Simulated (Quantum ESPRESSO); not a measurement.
# Angle-resolved view of the (110) face of bcc Ta (8-atom slab), part 5 of 5

Wanted: the bands by layer, the work function or ionisation potential, and valence spectra of the (110) face of bcc Ta (8-atom slab). Spin–orbit coupling is left out of the bands unless a step names it.

Quantum ESPRESSO 7.5; DFT, PBEsol, plane waves, ultrasoft GBRV pseudopotentials, scalar-relativistic.

So far, work function, upper face (eV): step 4 (planar potential and vacuum level) 4.83.

**6. Bands by layer (continued)**

A(k,E), middle over k along the path and E. Zero: Fermi level.

Ten even steps from '_' (0.0 eV⁻¹) to '@' (5.1 eV⁻¹), each cell a mean:
```
::________..::::----____....______........______..____..__::
::..____..--::--::==____..::______::::::..______::______..::
..::____::##%%##**__..--::::..____==%%%%--____--______..::..
::::::--********##::......::==__++******%%%%==::....__--::::
::--##%%**--::==--==--..::::--@@##++::::++%%==--::::..----::
..::++**--::::------::......--**++::..::--::##--++==++--::..
--****----::::..::..::..::==##==----::::------**--==++======
%%++----::::::__......--++%%==----::::..__..::--**====####%%
__________________--..______________________..::::::--::____
__________________..::....__________________--::::##%%::____
__::....__________==++++::....::__________....::@@##++--::__
::....::________::::==----......::________::..----____==----
--..____::____..::__::++++--..__....____::....--______::::--
----......::__::__......::--::....::__..::......________----
----::..__::--......::..::----..__..----..__..____________::
____..____..__..__..________......________..::______________
____......______....__________::________....________________
______..__........____________..............________________
________..______..______________..________..________________
________........________________........____________________
________..________________________..____..__________________
__________......__________________......____________________
```
Columns: k along the path (Å⁻¹) from 0 to 5.91 (not evenly spaced); rows upwards: E (eV) from -7.7 to 1.61.

Peaks of A(k,E) at the labelled points: for each region the eleven nearest the zero at most, each over 6 % of that point's highest, and the highest may be left out; weight and spread sum the levels within three half widths or 0.3 eV, so near peaks share levels. Peaks of the spectral function, the first 40 of 128 rows:

```tsv
point	weight on	E (eV)	A (1/eV)	weight near the peak	rms spread of levels (eV)
(½,0)	total	-3.2	12.9	2	0
(½,0)	total	-1.52	18.49	8	0.082
(½,0)	total	-1.44	21	8	0.082
(½,0)	total	-1.36	23.53	8	0.082
(½,0)	total	-0.42	12.73	2	0
(½,0)	total	0.14	12.84	2	0
(½,0)	total	0.94	12.57	2	0
(½,0)	total	1.56	12.53	2	0
(½,0)	top	-4.12	4.041	0.949	0.117
(½,0)	top	-3.66	3.652	0.574	0
(½,0)	top	-3.2	3.155	0.488	0
(½,0)	top	-1.44	5.327	1.971	0.08
(½,0)	top	-1.34	6.107	1.971	0.08
(½,0)	top	-0.42	2.75	0.43	0
(½,0)	top	0.14	3.566	0.557	0
(½,0)	top	0.94	3.103	0.493	0
(½,0)	top	1.56	3.442	0.55	0
(½,0)	middle	-3.66	5.122	0.809	0
(½,0)	middle	-3.2	4.687	0.726	0
(½,0)	middle	-1.52	7.668	2.957	0.085
(½,0)	middle	-1.36	9.105	2.957	0.085
(½,0)	middle	-0.42	5.256	0.829	0
(½,0)	middle	0.14	3.803	0.589	0
(½,0)	middle	0.94	5.668	0.906	0
(½,0)	middle	1.56	3.611	0.575	0
Γ	total	-1.62	9.037	2	0.034
Γ	total	-1.58	9.051	2	0.034
Γ	total	-1.26	6.677	1	0
Γ	total	-0.9	6.621	1	0
Γ	total	-0.42	15	3	0.03
Γ	total	0.06	8.094	3	0.077
Γ	total	0.2	12.15	4	0.149
Γ	total	0.46	8.804	8	0.207
Γ	total	0.68	21.21	7	0.139
Γ	total	0.96	7.888	5	0.106
Γ	total	1.26	6.985	2	0.153
Γ	top	-1.56	3.103	0.871	0.142
Γ	top	-1.26	1.509	0.22	0
Γ	top	-0.88	1.154	0.164	0
Γ	top	-0.42	5.549	1.08	0.027
```

States with weight above 0.08 nearest the zero at (½,0) of the zone, within the window kept, -7.8 to 1.6 eV (levels that the program groups as degenerate share a row):

```tsv
E (eV)	weight, total	weight, top	weight, middle
-3.65	2.00	0.57	0.81
-3.20	2.00	0.49	0.73
-1.53	2.00	0.35	0.97
-1.45	2.00	0.55	0.46
-1.37	2.00	0.43	0.95
-1.32	2.00	0.64	0.58
-0.41	2.00	0.43	0.83
0.14	2.00	0.56	0.59
0.93	2.00	0.49	0.91
1.57	2.00	0.55	0.57
```

States with weight above 0.08 nearest the zero at Γ of the zone, within the window kept, -7.8 to 1.6 eV (levels that the program groups as degenerate share a row):

```tsv
E (eV)	weight, total	weight, top	weight, middle
-0.46	1.00	0.41	0.12
-0.42	1.00	0.45	0.06
-0.38	1.00	0.22	0.36
0.05	1.00	0.32	0.35
0.19	1.00	0.17	0.56
0.23	1.00	0.11	0.59
0.47	1.00	0.30	0.22
0.61	1.00	0.28	0.22
0.67	1.00	0.17	0.50
0.68	1.00	0.19	0.50
```

States with weight above 0.08 nearest the zero at (0,½) of the zone, within the window kept, -7.8 to 1.6 eV (levels that the program groups as degenerate share a row):

```tsv
E (eV)	weight, total	weight, top	weight, middle
-3.03	1.00	0.29	0.40
-3.02	1.00	0.18	0.42
-2.30	1.00	0.23	0.45
-1.58	1.00	0.16	0.52
-1.35	1.00	0.23	0.34
-1.26	1.00	0.33	0.17
-0.53	1.00	0.29	0.41
-0.31	1.00	0.24	0.35
0.47	1.00	0.21	0.44
0.78	1.00	0.17	0.57
```

States with weight above 0.08 nearest the zero at (½,½) of the zone, within the window kept, -7.8 to 1.6 eV (levels that the program groups as degenerate share a row):

```tsv
E (eV)	weight, total	weight, top	weight, middle
-3.65	2.00	0.57	0.81
-3.20	2.00	0.49	0.73
-1.53	2.00	0.35	0.97
-1.45	2.00	0.55	0.46
-1.37	2.00	0.43	0.95
-1.32	2.00	0.64	0.58
-0.41	2.00	0.43	0.83
0.14	2.00	0.56	0.59
0.93	2.00	0.49	0.91
1.57	2.00	0.55	0.57
```

**7. Summary of results**

```json
{"work function": "4.83 eV", "states held at the top": "-0.42 eV at Γ (45 % on each face)", "Ta 5d centre of the filled part above −10 eV, from the plotted curve, middle": "-1.79 eV", "Ta 5d centre of the filled part above −10 eV, from the plotted curve, layer 1": "-1.64 eV", "Ta 5d centre of the filled part above −10 eV, from the plotted curve, layer 3": "-1.81 eV"}
```

The Fermi level of the (110) face of bcc Ta (8-atom slab) lies 4.83 eV below the vacuum. 1 level of weight over 0.3 between −3.0 and 1.6 eV at the labelled points keeps to the outer layers (over 36 % in the top region, under 6 % in the middle), as surface states do (in so thin a slab a quantum-well level with a node in the middle can look the same); it lies at -0.42 eV (Γ). At 21.2 eV the valence spectrum has its highest listed peaks within 9.25 eV at 0.4 eV (Ta 5d), 1.4 eV (Ta 5d) and 3.0 eV (Ta 5d). At 1486.7 eV the valence spectrum has its highest listed peaks within 9.25 eV at 0.4 eV (Ta 5d), 1.4 eV (Ta 5d) and 3.0 eV (Ta 5d). The shell named is the one with most of the intensity, cross sections included, not always the one with most states there. Small or evenly spaced maxima in the DOS and spectra can be ripples of the k-mesh or the slab's few quantum-well levels. Spin–orbit coupling is left out, which matters for the heavy atoms here.

Measured cost of this study's runs, whether or not they are used above (PBEsol, Ta, 8 atoms, cutoff 544.2 eV), on shared hosts:

| program | run | k-mesh | hardware | wall time |
| --- | --- | --- | --- | --- |
| Quantum ESPRESSO's pw.x | relaxation of atoms | 12×12×1 | 4 MPI ranks of Intel Xeon at 2.50GHz (Skylake/Cascade Lake) | 74 min |
| Quantum ESPRESSO's pw.x | SCF | 16×16×1 | 4 MPI ranks of Intel Xeon at 2.50GHz (Skylake/Cascade Lake) | 15 min |
| Quantum ESPRESSO's pp.x and average.x | post-processing | 16×16×1 | 1 thread of Intel Xeon at 2.50GHz (Skylake/Cascade Lake) | 5.2 s |
| Quantum ESPRESSO's projwfc.x | projections | 16×16×1 | 4 MPI ranks of Intel Xeon at 2.50GHz (Skylake/Cascade Lake) | 10 s |
| Quantum ESPRESSO's pw.x | bands at fixed density | – | 4 MPI ranks of Intel Xeon at 2.50GHz (Skylake/Cascade Lake) | 2.7 min |

Each time is that of one step. Some steps read the files of earlier runs, which need not all be listed here.

[Logs are printed without paths, hosts, clocks, repeated set-up lines and the standing remarks that a program may print on its own settings, such as how far it seeks lower states.]

[Hosts, paths, dates, database ids (printed as entryN), source tags and the programs' standing remarks are cut or masked in the printed files.]

[Maps of the electrostatic potential energy from the unnamed code leave out the sawtooth potential of an applied field or a dipole correction, so their vacuum need not be flat; work functions include it.]
